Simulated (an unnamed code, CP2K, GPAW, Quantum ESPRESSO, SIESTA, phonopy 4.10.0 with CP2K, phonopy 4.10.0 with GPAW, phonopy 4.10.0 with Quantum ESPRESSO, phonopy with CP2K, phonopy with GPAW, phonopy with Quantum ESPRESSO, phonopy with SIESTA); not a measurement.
## TlGe (Pm-3m): frozen phonons in the unit cell

Aim: the zone-centre modes of TlGe (Pm-3m) from the forces on displaced atoms, in more than one program.

Calculated with Quantum ESPRESSO 7.5; DFT PBE, plane waves, GBRV ultrasoft pseudopotentials (first level).

Most raw output is cut from this account.

The structure was built from a prototype and need not be the compound's stable phase.

**1. The structure**

It takes space group Pm-3m (No. 221, cubic). The conventional cell has a = 3.573 Å, b = 3.573 Å, c = 3.573 Å, α = 90.00°, β = 90.00°, γ = 90.00°. Nearest to Ge lie 8 Tl at 3.09 Å. Nearest to Tl lie 8 Ge at 3.09 Å. Farther neighbours are not listed.

**2. A first look**

A cheap run with smearing and empty bands tells whether the crystal has a gap, which sets the smearing width and the k meshes later on.

This step: DFT PBE, scalar-relativistic, plane waves, PAW; PAW set soft_1 (unnamed code).

Input file input.yaml:

```yaml
crystal:
  lattice:
    - [3.57263198, 0.0, 0.0]
    - [0.0, 3.57263198, 0.0]
    - [0.0, 0.0, 3.57263198]
  atoms:
    - { symbol: Ge, position: [0.0, 0.0, 0.0] }
    - { symbol: Tl, position: [0.5, 0.5, 0.5] }
kpoints:
  mp_grid: { grid: [6, 6, 6] }
hamiltonian:
  xc: pbe
  pseudopotentials: { kind: paw, paw: { folder: soft_1 } }
scf:
  occupations: { method: gaussian, width: 0.1 }
output:
  forces: true
  stress: true
  eigenvalues: true
```

On the command line:

```sh
$ dft run input.yaml --threads 4 --pin off --max-ram 9216MiB --backend cpu --events-out ev --progress --plain --runs-dir out
```

Elapsed: 1.6 s, on 4 threads of AMD EPYC (Zen 3), shared host; peak memory 0.34 GiB.

Numbers from this step:

```yaml
pressure: 5.831 GPa
volume_per_atom: 22.80 Å³
gap_on_the_k_mesh: 0 eV
```

No gap opens on this mesh, so smearing is kept; the start stands at 5.8 GPa.

**3. The level's own cell, Quantum ESPRESSO PBE**

A level has its own equilibrium cell, which is sought here; levels that aren't relaxed below take the first one's cell. Plane waves with GBRV ultrasoft potentials: the basis doesn't move with the atoms and converges with the cutoff.

This step: DFT PBE, plane waves, GBRV ultrasoft pseudopotentials (Quantum ESPRESSO 7.5).

Input file relax.py:

```python
import os
import numpy as np
from ase.io import read, write
from ase.calculators.espresso import Espresso, EspressoProfile
from ase.constraints import FixSymmetry
from ase.optimize import BFGS
from ase.filters import FrechetCellFilter

def calculator(label):
    return Espresso(profile=EspressoProfile(command='mpirun -n 4 pw.x -nk 4', pseudo_dir=os.path.abspath('pseudo')), directory=label,
                    pseudopotentials={'Ge': 'Ge.upf', 'Tl': 'Tl.upf'}, kpts=(12, 12, 12),
                    input_data=dict(ecutwfc=61.0, ecutrho=366.0, occupations='smearing', smearing='fd', degauss=0.00735, conv_thr=1e-10,
                                    mixing_beta=0.7, electron_maxstep=200, tprnfor=True, tstress=True, disk_io='none'))

atoms = read('POSCAR')
atoms.set_constraint(FixSymmetry(atoms, symprec=1e-3))
atoms.calc = calculator('relax')
opt = BFGS(FrechetCellFilter(atoms), trajectory='relax.traj')
if not opt.run(fmax=0.002, steps=80):
    raise RuntimeError('relaxation not converged')
print('cell', atoms.cell.cellpar().round(4), 'volume per atom', round(atoms.get_volume() / len(atoms), 4))
```

Input file POSCAR:

```
Ge Tl
 1.0000000000000000
     3.5726319800000002    0.0000000000000000    0.0000000000000000
     0.0000000000000000    3.5726319800000002    0.0000000000000000
     0.0000000000000000    0.0000000000000000    3.5726319800000002
 Ge  Tl 
   1   1
Direct
  0.0000000000000000  0.0000000000000000  0.0000000000000000
  0.5000000000000000  0.5000000000000000  0.5000000000000000
```

On the command line:

```sh
$ python relax.py
```

Step by step:

```tsv
step	energy less that of the first step (eV)	volume (Å³)
1	0.0000	45.60
2	-0.0219	46.32
3	-0.0712	49.65
4	-0.0723	50.07
5	-0.0724	50.13
```

```tsv
conventional cell, symmetrised	before	after	change
a (Å)	3.573	3.687	+3.2 %
b (Å)	3.573	3.687	+3.2 %
c (Å)	3.573	3.687	+3.2 %
volume (Å³/atom)	22.80	25.06	+9.9 %
```

The relaxed structure:

```
Ge Tl
1.0
     3.68713    0.00000    0.00000
     0.00000    3.68713    0.00000
     0.00000    0.00000    3.68713
Ge Tl
1 1
Direct
  0.00000 0.00000 0.00000
  0.50000 0.50000 0.50000
```

Numbers from this step:

```
volume per atom : 25.06 Å³
```

The cutoff is raised for this step, since the stress converges more slowly than the forces and a low one would shrink the cell.

**4. Displaced cells, Quantum ESPRESSO PBE (own cell)**

At the zone centre all cells move alike, so single atoms of the unit cell are moved, by 0.01 Å along the few directions that symmetry leaves unlike.

Input file forces.py:

```python
import os
import numpy as np
from ase.io import read, write
from ase.calculators.espresso import Espresso, EspressoProfile
from glob import glob

def calculator(label):
    return Espresso(profile=EspressoProfile(command='mpirun -n 4 pw.x -nk 4', pseudo_dir=os.path.abspath('pseudo')), directory=label,
                    pseudopotentials={'Ge': 'Ge.upf', 'Tl': 'Tl.upf'}, kpts=(12, 12, 12),
                    input_data=dict(ecutwfc=45.0, ecutrho=270.0, occupations='smearing', smearing='fd', degauss=0.00735, conv_thr=1e-10,
                                    mixing_beta=0.7, electron_maxstep=200, tprnfor=True, tstress=False, disk_io='none'))

forces = []
for name in sorted(glob('POSCAR-*')):
    atoms = read(name, format='vasp')
    atoms.calc = calculator(name.replace('POSCAR', 'disp'))
    forces.append(atoms.get_forces())
    print(name, 'energy', round(atoms.get_potential_energy(), 6), 'eV  largest force', round(float(abs(forces[-1]).max()), 5), 'eV/A', flush=True)
np.save('forces.npy', np.array(forces))
```

Input file POSCAR:

```
Ge Tl
 1.0000000000000000
     3.6871264000000017    0.0000000000000000    0.0000000000000000
     0.0000000000000000    3.6871264000000017    0.0000000000000000
     0.0000000000000000    0.0000000000000000    3.6871264000000017
 Ge  Tl 
   1   1
Direct
  0.0000000000000000  0.0000000000000000  0.0000000000000000
  0.5000000000000000  0.5000000000000000  0.5000000000000000
```

Input file displace.py:

```python
import phonopy
from phonopy.interface.calculator import read_crystal_structure, write_supercells_with_displacements

cell, info = read_crystal_structure('POSCAR', interface_mode='vasp')
ph = phonopy.Phonopy(cell, supercell_matrix=[1, 1, 1], primitive_matrix='P')
ph.generate_displacements(distance=0.01)
write_supercells_with_displacements('vasp', ph.supercell, ph.supercells_with_displacements)
ph.save('phonopy_disp.yaml')
print(len(ph.supercells_with_displacements), 'displaced supercells of', len(ph.supercell), 'atoms')
```

On the command line:

```sh
$ python displace.py
$ python forces.py
```

The largest force component is 0.013 eV/Å. The forces are taken at 45 Ry, well under the cutoff of the relaxation, so they carry a larger basis error.

**5. From forces to phonons, Quantum ESPRESSO PBE (own cell)**

Forces over shifts give the constants, symmetry fills in the rest, and the drift of the forces is removed so that the acoustic modes vanish at Γ.

Input file phonons.py:

```python
import numpy as np
import phonopy

ph = phonopy.load('phonopy_disp.yaml', produce_fc=False, is_nac=False)
f = np.load('forces.npy')
ph.forces = f - f.mean(axis=1, keepdims=True)
ph.produce_force_constants()
ph.symmetrize_force_constants()
ph.run_qpoints([[0, 0, 0]])
print('THz', np.round(ph.qpoints.frequencies[0], 3))
ph.set_irreps([0, 0, 0], degeneracy_tolerance=0.05)
ph.show_irreps()
```

On the command line:

```sh
$ python phonons.py
```

Worked out from the results:

* highest optical zone-centre mode (no LO-TO term): 82.27 cm⁻¹
* lowest optical zone-centre mode: 82.27 cm⁻¹

No LO-TO term; unit eigenvectors of the mass-weighted matrix. The modes at Γ (shares of kinetic energy by element, %):

```tsv
mode	frequency (cm⁻¹)	symmetry	Ge %	Tl %
1	0.0	T1u	26	74
2	0.0	T1u	26	74
3	0.0	T1u	26	74
4	82.3	T1u	74	26
5	82.3	T1u	74	26
6	82.3	T1u	74	26
```

Displacements in mode 4 (82.3 cm⁻¹), the largest set to 1:
```
Ge1  0.00  0.00  1.00
Tl2  0.00  0.00 -0.36
```

The lowest optical mode at Γ lies at 82 cm⁻¹.

**6. Relaxing the cell, CP2K PBE DZVP-MOLOPT-SR-GTH**

A level has its own equilibrium cell, which is sought here; levels that aren't relaxed below take the first one's cell. Gaussian orbitals (DZVP-MOLOPT-SR-GTH) carry the states and a plane-wave grid the density; both limit the forces.

This step: DFT PBE, Gaussian and plane waves, DZVP-MOLOPT-SR-GTH basis, GTH pseudopotentials (CP2K 2026.2).

Input file relax.py:

```python
import os
import numpy as np
from ase.io import read, write
from ase.units import Rydberg
from ase.calculators.cp2k import CP2K
from ase.constraints import FixSymmetry
from ase.optimize import BFGS
from ase.filters import FrechetCellFilter

INP = '''&FORCE_EVAL
 &DFT
  &XC
   &XC_FUNCTIONAL PBE
   &END
  &END
  &MGRID
   REL_CUTOFF 60
  &END
  &QS
   EPS_DEFAULT 1E-12
  &END
  &KPOINTS
   SCHEME MONKHORST-PACK 12 12 12
   GAMMA_CENTERED T
  &END
  &SCF
   EPS_SCF 2E-8
   SCF_GUESS ATOMIC
   ADDED_MOS 8
   &DIAGONALIZATION
   &END
   &MIXING
    METHOD BROYDEN_MIXING
    ALPHA 0.2
    NBUFFER 10
   &END
   &SMEAR
    METHOD FERMI_DIRAC
    ELECTRONIC_TEMPERATURE 1160
   &END
  &END
 &END
&END'''

def calculator(label):
    return CP2K(command='mpirun -n 4 cp2k.psmp -s', label=label, xc=None, basis_set='DZVP-MOLOPT-SR-GTH', basis_set_file='BASIS_MOLOPT',
                potential_file='GTH_POTENTIALS', pseudo_potential='GTH-PBE', cutoff=800 * Rydberg, max_scf=200,
                stress_tensor=True, print_level='MEDIUM', inp=INP)

atoms = read('POSCAR')
atoms.set_constraint(FixSymmetry(atoms, symprec=1e-3))
atoms.calc = calculator('relax')
opt = BFGS(FrechetCellFilter(atoms), trajectory='relax.traj')
if not opt.run(fmax=0.002, steps=80):
    raise RuntimeError('relaxation not converged')
print('cell', atoms.cell.cellpar().round(4), 'volume per atom', round(atoms.get_volume() / len(atoms), 4))
```

POSCAR is that of step 4.

On the command line:

```sh
$ python relax.py
```

Step by step:

```tsv
step	energy less that of the first step (eV)	volume (Å³)
1	0.0000	50.13
2	-0.0018	50.36
3	-0.0066	51.67
4	-0.0066	51.72
```

```tsv
conventional cell, symmetrised	before	after	change
a (Å)	3.687	3.726	+1.1 %
b (Å)	3.687	3.726	+1.1 %
c (Å)	3.687	3.726	+1.1 %
volume (Å³/atom)	25.06	25.86	+3.2 %
```

Final coordinates:

```
Ge Tl
1.0
     3.72587    0.00000    0.00000
     0.00000    3.72587    0.00000
     0.00000    0.00000    3.72587
Ge Tl
1 1
Direct
  0.00000 0.00000 0.00000
  0.50000 0.50000 0.50000
```

Worked out from the results:

| Quantity | Value |
| --- | --- |
| volume per atom | 25.86 Å³ |

Its volume is 3.2 % above that of the first level.

**7. Forces on displaced atoms, CP2K PBE DZVP-MOLOPT-SR-GTH (own cell)**

Input file forces.py:

```python
import os
import numpy as np
from ase.io import read, write
from ase.units import Rydberg
from ase.calculators.cp2k import CP2K
from glob import glob

INP = '''&FORCE_EVAL
 &DFT
  &XC
   &XC_FUNCTIONAL PBE
   &END
  &END
  &MGRID
   REL_CUTOFF 60
  &END
  &QS
   EPS_DEFAULT 1E-12
  &END
  &KPOINTS
   SCHEME MONKHORST-PACK 12 12 12
   GAMMA_CENTERED T
  &END
  &SCF
   EPS_SCF 2E-8
   SCF_GUESS ATOMIC
   ADDED_MOS 8
   &DIAGONALIZATION
   &END
   &MIXING
    METHOD BROYDEN_MIXING
    ALPHA 0.2
    NBUFFER 10
   &END
   &SMEAR
    METHOD FERMI_DIRAC
    ELECTRONIC_TEMPERATURE 1160
   &END
  &END
 &END
&END'''

def calculator(label):
    return CP2K(command='mpirun -n 4 cp2k.psmp -s', label=label, xc=None, basis_set='DZVP-MOLOPT-SR-GTH', basis_set_file='BASIS_MOLOPT',
                potential_file='GTH_POTENTIALS', pseudo_potential='GTH-PBE', cutoff=800 * Rydberg, max_scf=200,
                stress_tensor=False, print_level='MEDIUM', inp=INP)

forces = []
for name in sorted(glob('POSCAR-*')):
    atoms = read(name, format='vasp')
    atoms.calc = calculator(name.replace('POSCAR', 'disp'))
    forces.append(atoms.get_forces())
    print(name, 'energy', round(atoms.get_potential_energy(), 6), 'eV  largest force', round(float(abs(forces[-1]).max()), 5), 'eV/A', flush=True)
    atoms.calc.close()
np.save('forces.npy', np.array(forces))
```

Input file POSCAR:

```
Ge Tl
 1.0000000000000000
     3.7258667000000010    0.0000000000000000    0.0000000000000000
     0.0000000000000000    3.7258667000000010    0.0000000000000000
     0.0000000000000000    0.0000000000000000    3.7258667000000010
 Ge  Tl 
   1   1
Direct
  0.0000000000000000  0.0000000000000000  0.0000000000000000
  0.5000000000000000  0.5000000000000000  0.5000000000000000
```

displace.py is that of step 4.

On the command line:

```sh
$ python displace.py
$ python forces.py
```

Numbers from this step:

```yaml
net_force_left_over_by_displaced_cell: 0, 0 eV/Å
```

The largest force component is 0.012 eV/Å.

**8. From forces to phonons, CP2K PBE DZVP-MOLOPT-SR-GTH (own cell)**

phonons.py is that of step 5.

On the command line:

```sh
$ python phonons.py
```

Worked out from the results:

* highest optical zone-centre mode (no LO-TO term): 78.43 cm⁻¹
* lowest optical zone-centre mode: 78.43 cm⁻¹

No LO-TO term; unit eigenvectors of the mass-weighted matrix. Modes at Γ, with each element's share of the kinetic energy:

```tsv
mode	frequency (cm⁻¹)	symmetry	Ge %	Tl %
1	0.0	T1u	26	74
2	0.0	T1u	26	74
3	0.0	T1u	26	74
4	78.4	T1u	74	26
5	78.4	T1u	74	26
6	78.4	T1u	74	26
```

The highest optical mode goes from 82 cm⁻¹ in the first level to 78 cm⁻¹, in a cell 3.2 % larger, which alone would push it that way.

**9. The two compared: Quantum ESPRESSO PBE GBRV ultrasoft 45 (own cell) and CP2K PBE DZVP-MOLOPT-SR-GTH 800 (own cell)**

Both runs label their modes, so like is set beside like.

Worked out from the results:

```yaml
root_mean_square_difference: 3.84 cm⁻¹
largest_difference: 3.84 cm⁻¹
```

Optical modes, paired by symmetry label. Frequencies side by side, by row:

```tsv
q (reciprocal lattice)	mode	Quantum ESPRESSO PBE GBRV ultrasoft 45 (own cell) (cm⁻¹)	CP2K PBE DZVP-MOLOPT-SR-GTH 800 (own cell) (cm⁻¹)
0 0 0	4	82.27	78.43
0 0 0	5	82.27	78.43
0 0 0	6	82.27	78.43
```

The largest difference on the solved modes is 3.8 cm⁻¹, 4.7 % of the first level's highest frequency, on a mode that goes from 82 to 78 cm⁻¹.

**10. Forces on displaced atoms, GPAW PBE szp(dzp)**

Atomic orbitals (szp(dzp)) on a grid make a smaller and less complete basis than plane waves.

This step: DFT PBE, scalar-relativistic, numerical atomic orbitals (szp(dzp)), GPAW PAW setups (GPAW 26.7.0).

Input file forces.py:

```python
import os
import numpy as np
from ase.io import read, write
from gpaw import GPAW, FermiDirac
from glob import glob
from ase.parallel import parprint, world

def calculator(label):
    return GPAW(mode='lcao', basis='szp(dzp)', h=0.14, xc='PBE', kpts={'size': (12, 12, 12), 'gamma': True},
                occupations=FermiDirac(0.1), convergence={'density': 1e-7}, maxiter=200, txt=label + '.txt')

forces = []
for name in sorted(glob('POSCAR-*')):
    atoms = read(name, format='vasp')
    atoms.calc = calculator(name.replace('POSCAR', 'disp'))
    forces.append(atoms.get_forces())
    parprint(name, 'energy', round(atoms.get_potential_energy(), 6), 'eV  largest force', round(float(abs(forces[-1]).max()), 5), 'eV/A', flush=True)
if world.rank == 0:
    np.save('forces.npy', np.array(forces))
```

Input file POSCAR:

```
Ge Tl
 1.0000000000000000
     3.6871264000000017    0.0000000000000000    0.0000000000000000
     0.0000000000000000    3.6871264000000017    0.0000000000000000
     0.0000000000000000    0.0000000000000000    3.6871264000000017
 Ge  Tl 
   1   1
Direct
  0.0000000000000000  0.0000000000000000  0.0000000000000000
  0.5000000000000000  0.5000000000000000  0.5000000000000000
```

displace.py is that of step 7.

On the command line:

```sh
$ python displace.py
$ mpirun -n 4 gpaw python forces.py
```

Numbers from this step:

* net force left over, by displaced cell: 0.00447, 6.50e-4 eV/Å

The largest force components lie between 0.015 and 0.020 eV/Å. The forces don't sum to zero: up to 0.0045 eV/Å is left over, a ripple of the grid that the frequencies inherit.

**11. Force constants by phonopy, GPAW PBE szp(dzp)**

phonons.py is that of step 8.

On the command line:

```sh
$ python phonons.py
```

Worked out from the results:

- highest optical zone-centre mode (no LO-TO term): 90.91 cm⁻¹
- lowest optical zone-centre mode: 90.91 cm⁻¹

No LO-TO term; unit eigenvectors of the mass-weighted matrix. The modes at Γ (shares of kinetic energy by element, %):

```tsv
mode	frequency (cm⁻¹)	symmetry	Ge %	Tl %
1	0.0	T1u	26	74
2	0.0	T1u	26	74
3	0.0	T1u	26	74
4	90.9	T1u	74	26
5	90.9	T1u	74	26
6	90.9	T1u	74	26
```

The highest optical mode goes from 82 cm⁻¹ in the first level to 91 cm⁻¹ in the same cell.

**12. The two compared: Quantum ESPRESSO PBE GBRV ultrasoft 45 (own cell) and GPAW PBE szp(dzp)**

Numbers from this step:

```
root-mean-square difference : 8.64 cm⁻¹
largest difference          : 8.64 cm⁻¹
```

Optical modes, paired by symmetry label. Frequencies side by side, by row:

```tsv
q (reciprocal lattice)	mode	Quantum ESPRESSO PBE GBRV ultrasoft 45 (own cell) (cm⁻¹)	GPAW PBE szp(dzp) (cm⁻¹)
0 0 0	4	82.27	90.91
0 0 0	5	82.27	90.91
0 0 0	6	82.27	90.91
```

The largest difference on the solved modes is 8.6 cm⁻¹, 11 % of the first level's highest frequency, on a mode that goes from 82 to 91 cm⁻¹. With one functional a miss of this size is no scatter between programs: it points to the grid, as the forces didn't sum to zero, and perhaps the basis, of the second run.

**13. The ladder**

Results are set side by side.

Optical modes at the zone centre, no LO-TO term. Levels:

```tsv
level	volume (Å³/atom)	highest (cm⁻¹)	median (cm⁻¹)	lowest optical (cm⁻¹)	imaginary modes
Quantum ESPRESSO PBE GBRV ultrasoft 45 (own cell)	25.06	82.3	82.3	82.3	0
CP2K PBE DZVP-MOLOPT-SR-GTH 800 (own cell)	25.86	78.4	78.4	78.4	0
GPAW PBE szp(dzp)	25.06	90.9	90.9	90.9	0
```

The highest mode spans 78.4 to 90.9 cm⁻¹ over the rows.

**14. What came out**

```yaml
space_group_after_relaxation: Pm-3m
highest_and_lowest_optical_mode_quantum_espresso_pbe_gbrv_ultrasoft_45_own_cell: 82 and 82 cm⁻¹
highest_and_lowest_optical_mode_cp2k_pbe_dzvp_molopt_sr_gth_800_own_cell: 78 and 78 cm⁻¹
highest_and_lowest_optical_mode_gpaw_pbe_szp_dzp: 91 and 91 cm⁻¹
highest_optical_zone_centre_mode_no_lo_to_term_first_level: 82.3 cm⁻¹
```

In words: With Quantum ESPRESSO PBE the optical modes of TlGe at the zone centre lie at 82 cm⁻¹, so it is stable at Γ. In the first level's cell, GPAW PBE szp(dzp) misses Quantum ESPRESSO PBE GBRV ultrasoft 45 by 11 % of its highest frequency (root mean square). Each in its own relaxed cell, CP2K PBE DZVP-MOLOPT-SR-GTH 800 misses Quantum ESPRESSO PBE GBRV ultrasoft 45 by 4.7 % of its highest frequency (root mean square). CP2K PBE DZVP-MOLOPT-SR-GTH 800 (own cell) and GPAW PBE szp(dzp) stand 15 % apart by the same measure. The forces of GPAW PBE szp(dzp) don't sum to zero, a ripple of the grid, which takes part in the differences above. Run on this crystal but set aside and not shown: SIESTA PBE DZP (a faulty published potential; it missed the first level by 37 % in the root mean square). No row of the table has an imaginary mode at the zone centre; other wavevectors were not solved. Left out of this account: PBE with numerical atomic orbitals (DZP), PseudoDojo NC converted to PSML, since a potential file or the pair correction is known to be faulty here. What is said of the levels holds for those shown. These are harmonic frequencies at zero temperature: anharmonic shifts and linewidths and thermal expansion are left out. Spin-orbit coupling is left out, which can matter for the heavy elements here. In a metal the frequencies hang on the k mesh and the smearing, most of all near Kohn anomalies. The runs are without spin polarisation, although the cell has an odd electron count or an open d or f shell, so a magnetic state was not tested. The structure is a hypothetical one, built on a prototype. The electrons are smeared by 0.0999611 and 0.1 eV in the forces, which acts like an electron temperature; in a metal or semimetal, modes can move by several per cent with it and with the k mesh.

[Host names and launcher messages were left out of these logs when they were recorded.]

[Logs are printed without paths, hosts, clocks, repeated set-up lines and the standing remarks that a program may print on its own settings, such as how far it seeks lower states.]

[Hosts, paths, dates, database ids (printed as entryN), source tags and the programs' standing remarks are cut or masked in the printed files.]
